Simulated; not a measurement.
## Cs2PdF4 (started from the K2NiF4 type) (I4/mmm): Hubbard U and Hund's J by constrained RPA

How strongly is the local Coulomb interaction screened in Cs2PdF4 (started from the K2NiF4 type) (I4/mmm)?

Program: an electronic-structure code. Level of theory: non-magnetic PBEsol, then constrained RPA, plane waves, PAW. Results are calculated unless marked as measured.

The structure was built from a prototype and need not be the compound's stable phase.

## 1. The starting structure

Symmetry: I4/mmm, No. 139, tetragonal system. Conventional cell: a = 4.399 Å, b = 4.399 Å, c = 14.234 Å, α = 90.00°, β = 90.00°, γ = 90.00°. Cs has 9 F at 3.00 to 3.11 Å nearest. Pd has 6 F at 2.07 to 2.20 Å nearest. F has 2 Pd at 2.20 Å and 4 Cs at 3.00 Å nearest. F has 1 Pd at 2.07 Å and 5 Cs at 3.01 to 3.11 Å nearest. Farther neighbours and most contacts between anions are not listed.

The structure was relaxed with PBEsol. The structure type comes from a generator and need not be one that this composition takes. The structure was generated from a model, not taken from a measurement. At the settings of the band run the largest force is still 0.09 eV/Å. The runs that relaxed it are not among those shown. The program's search for lower electronic states was switched off, so nothing shows that the state found is the lowest. Spin-orbit coupling is left out unless a step names it. The default PAW set here is soft_2. Its files were made with PBE.

## 2. PBEsol bands and orbital weights

This step: DFT, PBEsol, plane waves, PAW.

input.yaml reads:

```yaml
crystal:
  lattice:
    - [7.11719377, 2.19952634, -2.19952634]
    - [7.11719377, -2.19952634, 2.19952634]
    - [-7.11719377, -2.19952634, -2.19952634]
  atoms:
    - { symbol: Cs, position: [0.3570345795, 0.3570345795, 0.0] }
    - { symbol: Cs, position: [0.6429654205, 0.6429654205, 0.0] }
    - { symbol: Pd, position: [0.0, 0.0, 0.0] }
    - { symbol: F, position: [0.0, 0.5, 0.5] }
    - { symbol: F, position: [0.5, 0.0, 0.5] }
    - { symbol: F, position: [0.1455198577, 0.1455198577, 0.0] }
    - { symbol: F, position: [0.8544801423, 0.8544801423, 0.0] }
kpoints:
  mp_grid: { grid: [8, 8, 8] }
  band_path:
    path:
      - [[0.0, 0.0, 0.0], [0.0, 0.0, 0.5], [0.25, 0.25, 0.25], [0.0, 0.5, 0.0], [0.0, 0.0, 0.0], [0.5, 0.5, -0.5], [0.27295684, 0.72704316, -0.27295684]]
      - [[-0.27295684, 0.27295684, 0.27295684], [0.0, 0.0, 0.0]]
      - [[0.0, 0.0, 0.5], [-0.04591368, 0.04591368, 0.5]]
      - [[0.5, 0.5, -0.04591368], [0.5, 0.5, -0.5]]
    npoints: 10
hamiltonian:
  xc: pbesol
scf:
  occupations: { method: gaussian, width: 0.08 }
  n_extra_bands: 19
  max_iter: 150
  lower_state_search: "off"
output:
  eigenvalues: true
  forces: true
  stress: true
  fatbands: true
  write_density: true
  write_potential: true
  elf: true
  volumetric_format: npy
```

The run is started by

```
> dft run input.yaml --threads 4 --pin off --max-ram 14745MiB --backend cpu --events-out ev --progress --plain --runs-dir out
```

Numbers of over 12 decimals in the logs are rounded to 6 here.

Output:

```text
basis.fft_grid_basis auto: the FFT boxes are laid along the combinations [[1, -1, 0], [0, 1, 0], [1, 0, 1]] of the cell's own vectors, 6.221, 7.767 and 4.399 Å long. The dense box has 45×54×30 points. Along the cell's own vectors, as sized, it would have 54×54×54, 2.16 times as many. Of the 16 symmetry operations that the crystal satisfies within crystal.symmetry.tolerance (time reversal apart; of a slab, those that  [...]
scf.n_extra_bands = 19 over 32 filled bands (N_el = 64.0): the run solves 51 bands
Engine: dft, aarch64-unknown-linux-gnu
Pseudopotentials: kind: paw
Pseudopotential: Cs, paw, valence charge 9, recommended cutoff 420 eV (normal), Cs.paw
Pseudopotential: Pd, paw, valence charge 18, recommended cutoff 420 eV (normal), Pd.paw
Pseudopotential: F, paw, valence charge 7, recommended cutoff 420 eV (normal), F.paw
Functional definition: PBEsol
  exchange = pbesol_x
  correlation = pbesol_c
Crystal: 7 atoms, lattice volume = 137.730 Å³
Basis set: ecut = 420 eV, 2735 PW (Γ), FFT grids on a1−a2, a2, a1+a3, exchange–correlation on 90×108×60 points (8 copies of the dense FFT grid, shifted against one another)
Bands: 51, of which v1, the nominal top of the filled ones, is band 32 counted from 1 (31 counted from 0)
Symmetry: 16 space group operations
Space group: I4/mmm (ITA 139), of the structure as read, at distance tolerance 5.2e-5 Å
k-points: 59 of 512
Non-local potential: Cs, projectors of the file, l = 0: 3, l = 1: 2, l = 2: 2, l = 3: 2
Non-local potential: Pd, projectors of the file, l = 0: 2, l = 1: 2, l = 2: 2, l = 3: 1
Non-local potential: F, projectors of the file, l = 0: 2, l = 1: 2, l = 2: 1
PAW form: soft (Blöchl's): semilocal exchange-correlation on the pseudo side does not see the compensation charge
PAW frozen core: Cs, regenerated for the run's functional, and the local potential with it (the file was generated under x = pbe(κ = 0.804, μ = 0.219515), c = pbe(β = 0.066725))
PAW frozen core: Pd, regenerated for the run's functional, and the local potential with it (the file was generated under x = pbe(κ = 0.804, μ = 0.219515), c = pbe(β = 0.066725))
PAW frozen core: F, regenerated for the run's functional, and the local potential with it (the file was generated under x = pbe(κ = 0.804, μ = 0.219515), c = pbe(β = 0.066725))
PAW one-centre angular grid: Cs, 194 points (default); XC on 64 Gauss nodes
PAW one-centre angular grid: Pd, 590 points (default); XC on 64 Gauss nodes
PAW one-centre angular grid: F, 110 points (default); XC on 64 Gauss nodes
Initial density: superposition of atomic densities (neutral atoms: chi_scale 0, normalization atom), corrected by the library's trained network
Initial wavefunctions: pseudopotential atomic-orbital guess
Functional: x = pbesol(κ = 0.804, μ = 0.123457), c = pbesol(β = 0.046)
SCF iter   1: F=—  HF=-21283.492242 eV  |F-HF|=—  |Δ(HF+E_count)|=         —  Δρ=1.28e-2  dr2=1.48e-1  ethr=1.77e-3  ⟨swp⟩=6.0  Hψ=13016  notcnv=0  defer=535
preconditioner: auto → LDOS  [insulator: Δε(μ)=0.079 eV  Ē_g=16.511 eV  σ=0.080 eV  W_gap=0.51  n_scr=32 (ndim 8)  ℏωp=23.7 eV  f_vac=0.096  D(μ)=3.08/eV (n_scr^D=20)  ε∞_Penn≈3.1  β→1.0]
SCF iter   2: F=—  HF=-21283.491902 eV  |F-HF|=—  |Δ(HF+E_count)|=   3.40e-4  Δρ=1.26e-2  dr2=1.25e-1  ethr=2.31e-4  ⟨swp⟩=2.0  Hψ=5760  notcnv=0  defer=671
SCF iter   3: F=—  HF=-21283.456299 eV  |F-HF|=—  |Δ(HF+E_count)|=   3.56e-2  Δρ=3.11e-3  dr2=1.39e-2  ethr=1.95e-4  ⟨swp⟩=2.0  Hψ=4328  notcnv=0  defer=671
SCF iter   4: F=—  HF=-21283.454415 eV  |F-HF|=—  |Δ(HF+E_count)|=   1.88e-3  Δρ=1.45e-3  dr2=3.20e-3  ethr=2.17e-5  ⟨swp⟩=1.0  Hψ=3482  notcnv=0  defer=670
SCF iter   5: F=—  HF=-21283.453962 eV  |F-HF|=—  |Δ(HF+E_count)|=   4.53e-4  Δρ=4.96e-4  dr2=2.00e-4  ethr=5.00e-6  ⟨swp⟩=2.5  Hψ=3638  notcnv=0  defer=670
SCF iter   6: F=—  HF=-21283.453920 eV  |F-HF|=—  |Δ(HF+E_count)|=   4.15e-5  Δρ=1.80e-4  dr2=1.73e-5  ethr=3.13e-7  ⟨swp⟩=2.0  Hψ=4133  notcnv=0  defer=670
SCF iter   7: F=—  HF=-21283.453929 eV  |F-HF|=—  |Δ(HF+E_count)|=   9.48e-6  Δρ=5.09e-5  dr2=2.53e-6  ethr=2.70e-8  ⟨swp⟩=2.0  Hψ=4173  notcnv=0  defer=670
SCF iter   8: F=—  HF=-21283.453930 eV  |F-HF|=—  |Δ(HF+E_count)|=   1.87e-7  Δρ=2.30e-5  dr2=5.24e-7  ethr=3.95e-9  ⟨swp⟩=2.2  Hψ=3268  notcnv=0  defer=670
SCF iter   9: F=—  HF=-21283.453930 eV  |F-HF|=—  |Δ(HF+E_count)|=   1.18e-8  Δρ=1.13e-5  dr2=1.66e-7  ethr=8.19e-10  ⟨swp⟩=2.0  Hψ=3547  notcnv=0  defer=670
SCF iter  10: F=-21283.453930 eV  HF=-21283.453930 eV  |F-HF|=1.81e-9  |Δ(HF+E_count)|=   3.50e-8  Δρ=3.26e-6  dr2=7.66e-9  ethr=1.56e-10  ⟨swp⟩=18.1  Hψ=22257  notcnv=0
SCF 1 converged in 10 iterations: F = -21283.453930 eV  dr2 = 7.66e-9
  greatest PAW one-centre occupation: 0.999 electrons in one spin orbital (limit 2), on the Pd atom at site 2 (counted from 0), in its partial waves of l = 0
NSCF: frozen V_eff on 94 k-points
SCF converged after 10 iterations
Free energy (F): -21283.453930 eV
Harris-Foulkes:  -21283.453930 eV  (|F-HF|=1.81e-9)
Internal energy: -21283.441946 eV  (E = F + TS)
E sigma→0 (E₀):  -21283.447938 eV
Entropy (-TS):   -0.011984 eV (-1.712 meV/atom)
Fermi energy:    7.085942 eV
--- Per-component energies (eV) ---
  E_band       = -500.756895
  E_kinetic    = 1619.228224
  E_local      = -7366.250736  (includes V_loc(G=0)·N_el)
  E_nonlocal   = 580.144543
  E_hartree    = 3084.421734
  E_xc         = -827.118204
  E_vxc        = -868.477761  (∫ρ·V_xc dr)
  E_paw        = -14425.397172  (= ΣΔE_a)
  E_vpaw       = -634.253825  (= ΣTr[D̂ρ^β])
  E_aug_tail   = 0.008280  (compensation charges beyond the density's cutoff)
  E_ewald      = -3949.239229
  E_core_change = 0.760615  (= ΣΔE_core)
  E_smearing   = -0.011984  (= −TS)
  E_closure    = -0.000000  (closes the sum)
  Σ components = -21283.453930   (vs F -21283.453930, Δ=0.00e0)
--- Forces (eV/Å), atoms counted from 1 ---
  atom   1  Cs     0.01900716    -0.00000000    -0.00000000
  atom   2  Cs    -0.01900716     0.00000000     0.00000000
  atom   3  Pd    -0.00000000     0.00000000     0.00000000
  atom   4  F     -0.00000000     0.00000000     0.00000000
  atom   5  F     -0.00000000     0.00000000     0.00000000
  atom   6  F     -0.08867993     0.00000000     0.00000000
  atom   7  F      0.08867993    -0.00000000    -0.00000000
  max |Σ_I F_I| component: 2.78e-17 eV/Å
--- Stress (GPa, compression-positive) ---
       -0.514042       0.000000       0.000000
        0.000000       0.355982      -0.000000
        0.000000      -0.000000       0.355982
  P = ⅓ Tr σ = 0.0660 GPa (0.660 kbar)
--- Band table (eV; the first three rows and the last of 59) ---
  k-point 0: bands = [... 28 lower, 4.9183, 5.4114, 5.4114, 5.5110, 6.5734, 9.7860, 11.3276, 12.3633, ... 15 higher]
  k-point 1: bands = [... 28 lower, 5.1411, 5.4595, 5.4690, 5.9483, 6.8031, 10.2853, 11.5303, 12.7414, ... 15 higher]
  k-point 2: bands = [... 28 lower, 5.5554, 5.6082, 5.6226, 6.8575, 7.2234, 11.3833, 11.8515, 12.2719, ... 15 higher]
  k-point 58: bands = [... 28 lower, 4.9185, 5.4360, 5.4360, 5.5107, 6.4719, 10.9634, 10.9719, 11.0173, ... 15 higher]
```

The job ended after 14 s (4 threads of Arm Neoverse V2, shared host; peak memory 0.74 GiB; 56 s of CPU time).

The column dr2 measures how far the density is from self-consistency, as an energy; F and HF (Harris–Foulkes) agree once it is small.

This step gave:

- pressure: 0.06597 GPa

Electronic bands along the path, in eV, zero at the Fermi level:

| point | band 29 | band 30 | band 31 | band 32 | band 33 | band 34 | band 35 | band 36 |
| --- | --- | --- | --- | --- | --- | --- | --- | --- |
| Γ | -2.17 | -1.67 | -1.67 | -1.57 | -0.51 | 2.70 | 4.24 | 5.28 |
| halfway | -1.53 | -1.48 | -1.46 | -0.23 | 0.14 | 4.30 | 4.77 | 5.19 |
| X | -1.24 | -1.23 | -1.09 | 0.55 | 0.98 | 4.05 | 4.83 | 5.10 |
| halfway | -1.24 | -1.23 | -1.09 | 0.55 | 0.98 | 4.13 | 4.66 | 5.10 |
| P | -1.23 | -1.23 | -1.09 | 0.56 | 0.98 | 4.36 | 4.36 | 5.10 |
| halfway | -1.44 | -1.28 | -1.26 | -0.04 | 0.70 | 4.51 | 4.81 | 5.59 |
| N | -1.65 | -1.46 | -1.29 | -1.11 | 0.68 | 4.58 | 4.64 | 5.89 |
| halfway | -1.79 | -1.66 | -1.50 | -1.18 | 0.06 | 3.69 | 4.55 | 5.45 |
| Γ | -2.17 | -1.67 | -1.67 | -1.57 | -0.51 | 2.70 | 4.24 | 5.28 |
| halfway | -2.17 | -1.66 | -1.66 | -1.58 | -0.56 | 3.10 | 4.03 | 4.68 |
| M | -2.17 | -1.65 | -1.65 | -1.58 | -0.61 | 3.88 | 3.89 | 3.93 |
| halfway | -1.84 | -1.65 | -1.51 | -1.22 | -0.08 | 4.16 | 4.38 | 4.80 |
| S | -1.65 | -1.48 | -1.30 | -1.12 | 0.65 | 4.43 | 4.83 | 5.84 |
| jump to S0 | -1.65 | -1.48 | -1.30 | -1.12 | 0.65 | 4.43 | 4.83 | 5.84 |
| halfway | -1.74 | -1.67 | -1.47 | -1.16 | 0.16 | 3.76 | 4.60 | 5.46 |
| Γ | -2.17 | -1.67 | -1.67 | -1.57 | -0.51 | 2.70 | 4.24 | 5.28 |
| jump to X | -1.24 | -1.23 | -1.09 | 0.55 | 0.98 | 4.05 | 4.83 | 5.10 |
| halfway | -1.24 | -1.24 | -1.09 | 0.55 | 0.97 | 4.06 | 4.83 | 5.11 |
| R | -1.25 | -1.24 | -1.10 | 0.54 | 0.93 | 4.08 | 4.83 | 5.14 |
| jump to G | -1.25 | -1.24 | -1.10 | 0.54 | 0.93 | 4.08 | 4.83 | 5.14 |
| halfway | -1.61 | -1.49 | -1.48 | -0.41 | 0.02 | 4.59 | 4.68 | 4.96 |
| M | -2.17 | -1.65 | -1.65 | -1.58 | -0.61 | 3.88 | 3.89 | 3.93 |

Of the projections kept (Pd 4d, F 2p), the largest for each band there; the rest of the weight can lie on other orbitals:

| point | band 29 | band 30 | band 31 | band 32 | band 33 | band 34 | band 35 | band 36 |
| --- | --- | --- | --- | --- | --- | --- | --- | --- |
| Γ | Pd 4d 1.00 | Pd 4d 0.77 | Pd 4d 0.77 | Pd 4d 0.94 | Pd 4d 0.69 | Pd 4d 0.01 | F 2p 0.01 | - |
| X | Pd 4d 0.73 | Pd 4d 0.71 | Pd 4d 0.76 | Pd 4d 0.63 | Pd 4d 0.63 | - | F 2p 0.01 | F 2p 0.03 |
| P | Pd 4d 0.72 | Pd 4d 0.72 | Pd 4d 0.76 | Pd 4d 0.63 | Pd 4d 0.63 | - | - | - |
| N | Pd 4d 0.79 | Pd 4d 0.81 | Pd 4d 0.76 | Pd 4d 0.83 | Pd 4d 0.63 | F 2p 0.05 | F 2p 0.03 | F 2p 0.04 |
| Γ | Pd 4d 1.00 | Pd 4d 0.77 | Pd 4d 0.77 | Pd 4d 0.94 | Pd 4d 0.69 | Pd 4d 0.01 | F 2p 0.01 | - |
| M | Pd 4d 1.00 | Pd 4d 0.78 | Pd 4d 0.78 | Pd 4d 0.94 | Pd 4d 0.70 | F 2p 0.04 | - | F 2p 0.06 |

Electrostatic potential energy in the ac plane of the conventional cell at fractional y = 0.000, with atoms of Cs and Pd and F within 0.2 Å of it. With pseudopotentials it is smooth inside the atoms' cores, unlike the true potential.

Ten even steps from '0' (-37 eV) to '9' (11 eV), each cell a mean:
```
00489622488620
67899999999986
35999999999974
01799999999940
68999999999997
99999999999999
67899999999877
44478999998644
54458999997444
44579999998644
78899988999987
99999510289999
99999622489999
66899999999876
44468999998544
44458999997444
44579999998654
88899999999988
99999999999999
36999999999984
01799999999940
57999999999986
35799988999864
00378510278510
```
Columns run along a (4.4 Å; values clipped at the 3rd and 97th percentile), rows up along c (14.2 Å), edges of the conventional cell, whose origin can differ from the input's. Atoms in or near the plane, at fractional coordinates: Cs at (0.00, 0.36), Cs at (0.00, 0.64), Pd at (0.00, 0.00), F at (0.50, 0.50), F at (0.50, 0.00), F at (0.00, 0.15), F at (0.00, 0.85).

ELF in the ac plane of the conventional cell at fractional y = 0.000, with atoms of Cs and Pd and F within 0.2 Å of it. It is the smooth field of the valence electrons, not physical close to the nuclei.

Ten even steps from '0' (0.00) to '9' (0.87), each cell a mean:
```
45423788852355
22211355410122
77530000001467
68851000003798
77530000001467
21100000000011
87753000014678
68997200148997
04997200159971
79973001015898
87412477631367
10026987884101
22115888873012
98631355421479
57985100027996
04997300159972
89996200047998
65431000012455
22100000000122
88741000002578
68851000002787
66410011001256
33211477631133
35423787862354
```
Columns run along a (4.4 Å), rows up along c (14.2 Å), edges of the conventional cell, whose origin can differ from the input's. Atoms in or near the plane, at fractional coordinates: Cs at (0.00, 0.36), Cs at (0.00, 0.64), Pd at (0.00, 0.00), F at (0.50, 0.50), F at (0.50, 0.00), F at (0.00, 0.15), F at (0.00, 0.85).

[end of part 1 of 2]

[Paths, hosts, dates, memory and timing lines, banners, echoed tables and standing remarks are left out of the program output.]

[Logs are printed without paths, hosts, clocks, repeated set-up lines and the standing remarks that a program may print on its own settings, such as how far it seeks lower states.]

[Runs of the session that timed out or met a known fault of the program may be left out.]

[Hosts, paths, dates, database ids (printed as entryN), source tags and the programs' standing remarks are cut or masked in the printed files.]
